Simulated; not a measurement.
# Squeezing and shearing a frame of glassy nearly rigid carbon from 5000 K (123 atoms), part 2 of 4

Aim: relax a frame of glassy nearly rigid carbon from 5000 K (123 atoms), then change its volume and shape to read moduli from the stress.

Kohn-Sham DFT, RPBE, PAW (set soft_2), plane waves.

The cell: 123 C. The network of bonds at the start is that of the classical potential that made the cell. The Brillouin zone is sampled at Γ only.

So far. Step 2 (Single point at the start): The r.m.s. force at the start is 3.5 eV/Å. Step 3 (Cell and atoms relaxed): The relaxation converged after 33 steps, with a largest force component of 0.027 eV/Å.

## (4) Single point at the relaxed geometry

One more single point at the end of the walk gives the fuller output and checks the residual forces.

Contents of input.yaml:

```yaml
crystal:
  lattice:
    - [10.58375, 0.26935, 0.04729]
    - [0.26935, 10.75807, 0.02936]
    - [0.04729, 0.02936, 10.92826]
  atoms:
    - { symbol: C, position: [0.55674, 0.05315, 0.23501] }
    - { symbol: C, position: [0.63292, 0.60889, 0.03332] }
    - { symbol: C, position: [0.29012, 0.35594, 0.38508] }
    - { symbol: C, position: [0.23119, 0.0662, 0.98469] }
    - { symbol: C, position: [0.69153, 0.57392, 0.34743] }
    - { symbol: C, position: [0.05873, 0.95763, 0.47412] }
    [... 111 atom lines left out ...]
    - { symbol: C, position: [0.98198, 0.7825, 0.2186] }
    - { symbol: C, position: [0.37765, 0.49193, 0.79371] }
    - { symbol: C, position: [0.81452, 0.02703, 0.45125] }
    - { symbol: C, position: [0.09812, 0.93383, 0.69287] }
    - { symbol: C, position: [0.27988, 0.7126, 0.29342] }
    - { symbol: C, position: [0.86299, 0.61017, 0.21068] }
kpoints:
  mp_grid: { grid: [1, 1, 1] }
hamiltonian:
  xc: rpbe
scf:
  occupations: { method: gaussian, width: 0.05 }
output:
  forces: true
  stress: true
  populations: true
  dos:
    method: { smearing: { sigma: 0.15 } }
    de: 0.1
    projected: { site_lists: { C: [C] } }
  eigenvalues: true
  write_density: true
  write_potential: true
  volumetric_format: npy
  elf: true
```

Launch:

```
> dft run input.yaml --threads 4 --pin off --max-ram 8192MiB --backend cpu --events-out ev --progress --plain --runs-dir out
```

Numbers of over 12 decimals in the logs are rounded to 6 here.

The log of the run:

```text
[...]
Crystal: 123 atoms, lattice volume = 1243.474 Å³
Basis set: ecut = 420 eV, 24309 PW (Γ), exchange–correlation on 144×144×150 points (8 copies of the dense FFT grid, shifted against one another)
Bands: 369, of which v1, the nominal top of the filled ones, is band 246 counted from 1 (245 counted from 0)
Symmetry: 1 space group operations
[...]
k-points: 1
[...]
SCF iter   1: F=—  HF=-30933.715042 eV  |F-HF|=—  |Δ(HF+E_count)|=         —  Δρ=1.36e-2  dr2=5.85e0  ethr=1.77e-3  ⟨swp⟩=6.0  Hψ=1639  notcnv=0  defer=81
[...]
SCF iter  12: F=-30932.989281 eV  HF=-30932.989282 eV  |F-HF|=3.36e-8  |Δ(HF+E_count)|=   3.75e-8  Δρ=1.99e-6  dr2=6.88e-8  ethr=2.03e-11  ⟨swp⟩=28.0  Hψ=3591  notcnv=0
SCF 1 converged in 12 iterations: F = -30932.989281 eV  dr2 = 6.88e-8
[...]
WARN: The input density's exchange-correlation potential varies sharply where the density is thin. Do not read a vacuum level from v_tot or v_xc, or from such a field of the output density. On a cell that repeats whose density bears no net charge and no dipole along the vacuum's axis use v_es (v_loc + v_h of the components); [...]
SCF converged after 12 iterations
Free energy (F): -30932.989281 eV
[...]
Internal energy: -30932.981123 eV  (E = F + TS)
E sigma→0 (E₀):  -30932.985202 eV
Entropy (-TS):   -0.008158 eV (-0.066 meV/atom)
Fermi energy:    5.676935 eV
[...]
--- Forces (eV/Å), atoms counted from 1 ---
  atom   1  C      0.00287489     0.00621994     0.00775786
  atom   2  C     -0.00125082     0.00408333    -0.00008762
  atom   3  C     -0.00317269     0.00489411    -0.00451015
  atom   4  C     -0.00223611    -0.00378862     0.00361358
  atom   5  C     -0.00153609     0.00239297     0.01203059
  atom   6  C      0.00008774     0.00178670     0.00165228
  atom   7  C      0.00754978     0.00496327     0.00181402
  atom   8  C     -0.00088681    -0.00123712     0.00463101
  atom   9  C      0.00168195    -0.00044409    -0.00319654
  atom  10  C      0.00047165    -0.00415790    -0.00374282
  atom  11  C     -0.00176394     0.00112487    -0.00049400
  atom  12  C      0.00532605     0.00460352     0.01067877
  atom  13  C      0.00235601     0.00354926     0.00241619
  atom  14  C     -0.00199617    -0.00154985     0.00022325
[...]
atom 122  C      0.00086921    -0.00049694     0.00089561
  atom 123  C      0.00460895    -0.00221320    -0.00044991
  max |Σ_I F_I| component: 5.44e-5 eV/Å
--- Stress (GPa, compression-positive) ---
        0.014898       0.003312       0.004729
        0.003311       0.009967       0.005100
        0.004729       0.005100       0.003687
  P = ⅓ Tr σ = 0.0095 GPa (0.095 kbar)
--- Band table (eV) ---
[...]
--- Löwdin populations: 123 sites ---
  site symbol       q [e]
     0      C      3.9459
     1      C      3.9399
     2      C      3.9929
[...]
122      C      3.9736
  spilling = 0.009201 (of n_electrons = 492.000000)
```

It took 35 s on 4 threads of Arm Neoverse V1, shared host; peak memory 1.5 GiB.

The program notes that the exchange-correlation potential is rough where the density is thin.

Numbers from this run:

```yaml
free_energy: -30932.9893 eV
free_energy_per_atom: -251.4877 eV/atom
scf_cycles: 12
pressure: 0.009517 GPa
r_m_s_force_component: 0.00487 eV/Å
longest_force: 0.03143 eV/Å
fermi_energy: 5.677 eV
levels_partly_filled_by_over_2_per_cent: 2
spilling_of_the_projection: 0.009201
```

## (5) Volume -3 %

The relaxed cell is scaled evenly and the atoms are relaxed again; the stress at the end gives one point of P(V).

input.yaml, the sections that differ from step 4:

```yaml
crystal:
  lattice:
    - [10.47684, 0.26663, 0.04681]
    - [0.26663, 10.6494, 0.02906]
    - [0.04681, 0.02906, 10.81787]
  atoms:
    [... the 123 atom lines of step 4 ...]
output:
  forces: true
  eigenvalues: true
  stress: true
relax:
  f_tol: 0.05
  max_steps: 70
# kpoints, hamiltonian, scf: as in step 4
```

The log of the run:

```text
Warning: output.stress: scf.convergence.dr2_threshold = 1e-7 eV (the SCF's general default) is looser than the 1.08e-8 eV advised for a printed stress (1e-10 eV for each atom of the cell: 123, of which 108 are counted). What an SCF threshold leaves in a stress goes as its square root, and in the free energy as the threshold itself, and one threshold admits the most on a small cell: [...]
[...]
Crystal: 123 atoms, lattice volume = 1206.172 Å³
Basis set: ecut = 420 eV, 23575 PW (Γ), exchange–correlation on 144×144×150 points (8 copies of the dense FFT grid, shifted against one another)
Bands: 369, of which v1, the nominal top of the filled ones, is band 246 counted from 1 (245 counted from 0)
Symmetry: 1 space group operations
[...]
k-points: 1
[...]
SCF iter   1: F=—  HF=-30932.924185 eV  |F-HF|=—  |Δ(HF+E_count)|=         —  Δρ=1.41e-2  dr2=6.03e0  ethr=1.77e-3  ⟨swp⟩=6.0  Hψ=1641  notcnv=0  defer=83
[...]
SCF iter   7: F=—  HF=-30932.167055 eV  |F-HF|=—  |Δ(HF+E_count)|=   4.58e-5  Δρ=8.75e-5  dr2=1.20e-4  ethr=2.21e-7  ⟨swp⟩=2.0  Hψ=449  notcnv=0  defer=116
SCF iter   8: F=-30932.167088 eV  HF=-30932.167090 eV  |F-HF|=1.86e-6  |Δ(HF+E_count)|=   3.50e-5  Δρ=3.64e-5  dr2=1.92e-5  ethr=1.27e-8  ⟨swp⟩=19.0  Hψ=2520  notcnv=0
SCF 1 converged in 8 iterations: F = -30932.167088 eV  dr2 = 1.92e-5
[...]
relax step   1: F+E_penalty+E_count = -30932.16708825 eV  Δ(F+E_penalty+E_count) = +0.000e0 eV  max|allowed force component| = 5.554e-1 eV/Å  Δτ_max = 0.0000 Å  (8 SCF iters, dr2 threshold 6.25e-5 eV, accepted)
[...]
relax step   2: F+E_penalty+E_count = -30932.35787871 eV  Δ(F+E_penalty+E_count) = -1.908e-1 eV  max|allowed force component| = 2.722e-1 eV/Å  Δτ_max = 0.0425 Å  (6 SCF iters, dr2 threshold 1.93e-5 eV, accepted)
[...]
relax step   3: F+E_penalty+E_count = -30932.41222243 eV  Δ(F+E_penalty+E_count) = -5.434e-2 eV  max|allowed force component| = 1.721e-1 eV/Å  Δτ_max = 0.0316 Å  (7 SCF iters, dr2 threshold 4.63e-6 eV, accepted)
relax step   4: F+E_penalty+E_count = -30932.42522519 eV  Δ(F+E_penalty+E_count) = -1.300e-2 eV  max|allowed force component| = 1.471e-1 eV/Å  Δτ_max = 0.0128 Å  (6 SCF iters, dr2 threshold 7.12e-6 eV, accepted)
relax step   5: F+E_penalty+E_count = -30932.43914658 eV  Δ(F+E_penalty+E_count) = -1.392e-2 eV  max|allowed force component| = 1.917e-1 eV/Å  Δτ_max = 0.0215 Å  (8 SCF iters, dr2 threshold 8.66e-6 eV, accepted)
relax step   6: F+E_penalty+E_count = -30932.45037133 eV  Δ(F+E_penalty+E_count) = -1.122e-2 eV  max|allowed force component| = 2.415e-1 eV/Å  Δτ_max = 0.0256 Å  (5 SCF iters, dr2 threshold 2.69e-5 eV, accepted)
relax step   7: F+E_penalty+E_count = -30932.48238201 eV  Δ(F+E_penalty+E_count) = -3.201e-2 eV  max|allowed force component| = 3.808e-1 eV/Å  Δτ_max = 0.0855 Å  (7 SCF iters, dr2 threshold 5.83e-5 eV, accepted)
relax step   8: F+E_penalty+E_count = -30932.33380020 eV  Δ(F+E_penalty+E_count) = +1.486e-1 eV  max|allowed force component| = 1.342e0 eV/Å  Δτ_max = 0.1937 Å  (8 SCF iters, dr2 threshold 1.00e-4 eV, rejected (line search))
relax step   9: F+E_penalty+E_count = -30932.51832141 eV  Δ(F+E_penalty+E_count) = -3.594e-2 eV  max|allowed force component| = 4.486e-1 eV/Å  Δτ_max = 0.0378 Å  (14 SCF iters, accepted)
relax step  10: F+E_penalty+E_count = -30932.51955079 eV  Δ(F+E_penalty+E_count) = -1.229e-3 eV  max|allowed force component| = 1.065e0 eV/Å  Δτ_max = 0.0970 Å  (7 SCF iters, dr2 threshold 1.00e-4 eV, accepted)
relax step  11: F+E_penalty+E_count = -30932.55914248 eV  Δ(F+E_penalty+E_count) = -3.959e-2 eV  max|allowed force component| = 2.840e-1 eV/Å  Δτ_max = 0.0332 Å  (6 SCF iters, dr2 threshold 1.00e-4 eV, accepted)
relax step  12: F+E_penalty+E_count = -30932.55663094 eV  Δ(F+E_penalty+E_count) = +2.512e-3 eV  max|allowed force component| = 3.259e-1 eV/Å  Δτ_max = 0.0173 Å  (8 SCF iters, dr2 threshold 5.73e-6 eV, rejected (line search))
relax step  13: F+E_penalty+E_count = -30932.57071070 eV  Δ(F+E_penalty+E_count) = -1.157e-2 eV  max|allowed force component| = 5.743e-2 eV/Å  Δτ_max = 0.0084 Å  (12 SCF iters, accepted)
relax step  14: F+E_penalty+E_count = -30932.57158720 eV  Δ(F+E_penalty+E_count) = -8.765e-4 eV  max|allowed force component| = 6.034e-2 eV/Å  Δτ_max = 0.0040 Å  (8 SCF iters, accepted)
[...]
relax step  15: F+E_penalty+E_count = -30932.57212088 eV  Δ(F+E_penalty+E_count) = -5.337e-4 eV  max|allowed force component| = 3.644e-2 eV/Å  Δτ_max = 0.0045 Å  (10 SCF iters, accepted)
SCF converged after 10 iterations
Free energy (F): -30932.572121 eV
[...]
Internal energy: -30932.538747 eV  (E = F + TS)
E sigma→0 (E₀):  -30932.555434 eV
Entropy (-TS):   -0.033374 eV (-0.271 meV/atom)
Fermi energy:    5.993388 eV
[...]
Σ components = -30932.572121   (vs F -30932.572121, Δ=0.00e0)
--- Forces (eV/Å), atoms counted from 1 ---
  atom   1  C     -0.00624327     0.00660647     0.00117536
  atom   2  C      0.00077964     0.00014648    -0.00018532
  atom   3  C      0.00068240    -0.00033330     0.00591353
  atom   4  C     -0.00158986    -0.00151427    -0.00118755
[...]
atom 123  C      0.00097859    -0.00010031    -0.00005685
  max |Σ_I F_I| component: 7.48e-5 eV/Å
--- Stress (GPa, compression-positive) ---
        4.911444       0.798612       0.690168
        0.798611       3.482624       0.295382
        0.690168       0.295382       4.580906
  P = ⅓ Tr σ = 4.3250 GPa (43.250 kbar)
--- Band table (eV) ---
[...]
--- Relaxed structure (15 steps of the walk, 13 accepted, 0 SCFs on fresh bases) ---
  F+E_penalty+E_count = -30932.57212088 eV   max|allowed force component| = 3.644e-2 eV/Å
  atoms:
    - { symbol: C, position: [0.553777, 0.054253, 0.235800] }
    - { symbol: C, position: [0.632164, 0.611821, 0.031655] }
    - { symbol: C, position: [0.286171, 0.352888, 0.382137] }
    - { symbol: C, position: [0.233043, 0.068278, 0.985010] }
[...]
- { symbol: C, position: [0.859129, 0.611132, 0.212541] }
```

The job ended after 4.5 min (4 threads; peak memory 1.5 GiB).

The program notes that the SCF threshold is loose for the stress.

The relaxation converged after 15 steps, 0.405 eV below its start, with a largest force component of 0.036 eV/Å.

Volume -3 %: the energy stands 0.417 eV above that of the reference, at a pressure of 4.32 GPa.

## (6) Volume +3 %

The relaxed cell is scaled to another volume.

input.yaml, the sections that differ from step 5:

```yaml
crystal:
  lattice:
    - [10.68855, 0.27202, 0.04776]
    - [0.27202, 10.86459, 0.02965]
    - [0.04776, 0.02965, 11.03647]
  atoms:
    [... the 123 atom lines of step 4 ...]
# kpoints, hamiltonian, scf, output, relax: as in step 5
```

The log of the run:

```text
[...]
Crystal: 123 atoms, lattice volume = 1280.779 Å³
Basis set: ecut = 420 eV, 25011 PW (Γ), exchange–correlation on 144×150×150 points (8 copies of the dense FFT grid, shifted against one another)
Bands: 369, of which v1, the nominal top of the filled ones, is band 246 counted from 1 (245 counted from 0)
Symmetry: 1 space group operations
[...]
k-points: 1
[...]
SCF iter   1: F=—  HF=-30932.944253 eV  |F-HF|=—  |Δ(HF+E_count)|=         —  Δρ=1.33e-2  dr2=5.71e0  ethr=1.77e-3  ⟨swp⟩=6.0  Hψ=1639  notcnv=0  defer=81
[...]
SCF iter   7: F=—  HF=-30932.242567 eV  |F-HF|=—  |Δ(HF+E_count)|=   6.10e-5  Δρ=8.94e-5  dr2=1.23e-4  ethr=2.22e-7  ⟨swp⟩=2.0  Hψ=446  notcnv=0  defer=116
SCF iter   8: F=-30932.242593 eV  HF=-30932.242602 eV  |F-HF|=8.67e-6  |Δ(HF+E_count)|=   3.52e-5  Δρ=4.05e-5  dr2=2.79e-5  ethr=1.27e-8  ⟨swp⟩=19.0  Hψ=2781  notcnv=0
SCF 1 converged in 8 iterations: F = -30932.242593 eV  dr2 = 2.79e-5
[...]
relax step   1: F+E_penalty+E_count = -30932.24259334 eV  Δ(F+E_penalty+E_count) = +0.000e0 eV  max|allowed force component| = 4.926e-1 eV/Å  Δτ_max = 0.0000 Å  (8 SCF iters, dr2 threshold 6.25e-5 eV, accepted)
[...]
relax step   2: F+E_penalty+E_count = -30932.41035640 eV  Δ(F+E_penalty+E_count) = -1.678e-1 eV  max|allowed force component| = 2.404e-1 eV/Å  Δτ_max = 0.0472 Å  (6 SCF iters, dr2 threshold 1.52e-5 eV, accepted)
[...]
relax step   3: F+E_penalty+E_count = -30932.44780076 eV  Δ(F+E_penalty+E_count) = -3.744e-2 eV  max|allowed force component| = 1.767e-1 eV/Å  Δτ_max = 0.0239 Å  (6 SCF iters, dr2 threshold 3.61e-6 eV, accepted)
relax step   4: F+E_penalty+E_count = -30932.45880838 eV  Δ(F+E_penalty+E_count) = -1.101e-2 eV  max|allowed force component| = 1.404e-1 eV/Å  Δτ_max = 0.0113 Å  (6 SCF iters, dr2 threshold 7.43e-6 eV, accepted)
relax step   5: F+E_penalty+E_count = -30932.46641742 eV  Δ(F+E_penalty+E_count) = -7.609e-3 eV  max|allowed force component| = 1.141e-1 eV/Å  Δτ_max = 0.0125 Å  (6 SCF iters, dr2 threshold 1.06e-5 eV, accepted)
relax step   6: F+E_penalty+E_count = -30932.47139290 eV  Δ(F+E_penalty+E_count) = -4.975e-3 eV  max|allowed force component| = 1.014e-1 eV/Å  Δτ_max = 0.0157 Å  (6 SCF iters, dr2 threshold 8.22e-6 eV, accepted)
relax step   7: F+E_penalty+E_count = -30932.47455983 eV  Δ(F+E_penalty+E_count) = -3.167e-3 eV  max|allowed force component| = 8.264e-2 eV/Å  Δτ_max = 0.0165 Å  (7 SCF iters, dr2 threshold 6.79e-6 eV, accepted)
relax step   8: F+E_penalty+E_count = -30932.47695135 eV  Δ(F+E_penalty+E_count) = -2.392e-3 eV  max|allowed force component| = 5.873e-2 eV/Å  Δτ_max = 0.0191 Å  (7 SCF iters, dr2 threshold 4.54e-6 eV, accepted)
[...]
relax step   9: F+E_penalty+E_count = -30932.47811706 eV  Δ(F+E_penalty+E_count) = -1.166e-3 eV  max|allowed force component| = 4.303e-2 eV/Å  Δτ_max = 0.0144 Å  (10 SCF iters, accepted)
SCF converged after 10 iterations
Free energy (F): -30932.478117 eV
[...]
Internal energy: -30932.475274 eV  (E = F + TS)
E sigma→0 (E₀):  -30932.476695 eV
Entropy (-TS):   -0.002843 eV (-0.023 meV/atom)
Fermi energy:    5.369429 eV
[...]
Σ components = -30932.478117   (vs F -30932.478117, Δ=0.00e0)
--- Forces (eV/Å), atoms counted from 1 ---
  atom   1  C     -0.00298295    -0.01097409    -0.00706029
  atom   2  C      0.03082866    -0.02513315    -0.00376903
  atom   3  C     -0.00482890     0.00343082     0.01001514
  atom   4  C     -0.00300913     0.00032913     0.00933148
[...]
atom 123  C      0.02228006     0.01144936    -0.00888205
  max |Σ_I F_I| component: 5.85e-5 eV/Å
--- Stress (GPa, compression-positive) ---
       -5.144475      -0.588557      -0.102444
       -0.588557      -3.651610      -0.516719
       -0.102444      -0.516720      -4.345802
  P = ⅓ Tr σ = -4.3806 GPa (-43.806 kbar)
--- Band table (eV) ---
[...]
--- Relaxed structure (9 steps of the walk, 9 accepted, 0 SCFs on fresh bases) ---
  F+E_penalty+E_count = -30932.47811706 eV   max|allowed force component| = 4.303e-2 eV/Å
  atoms:
    - { symbol: C, position: [0.558345, 0.053480, 0.233441] }
    - { symbol: C, position: [0.633654, 0.607243, 0.034992] }
    - { symbol: C, position: [0.293411, 0.358455, 0.387659] }
    - { symbol: C, position: [0.230161, 0.064695, 0.983972] }
[...]
- { symbol: C, position: [0.865565, 0.610302, 0.210234] }
```

It took 2.6 min on 4 threads; peak memory 1.6 GiB.

The relaxation converged after 9 steps, 0.236 eV below its start, with a largest force component of 0.043 eV/Å.

Volume +3 %: the energy stands 0.511 eV above that of the reference, at a pressure of -4.38 GPa.

(Part 2 of 4 ends here.)

[Logs are printed without paths, hosts, clocks, repeated set-up lines and the standing remarks that a program may print on its own settings, such as how far it seeks lower states.]

[Hosts, paths, dates, database ids (printed as entryN), source tags and the programs' standing remarks are cut or masked in the printed files.]
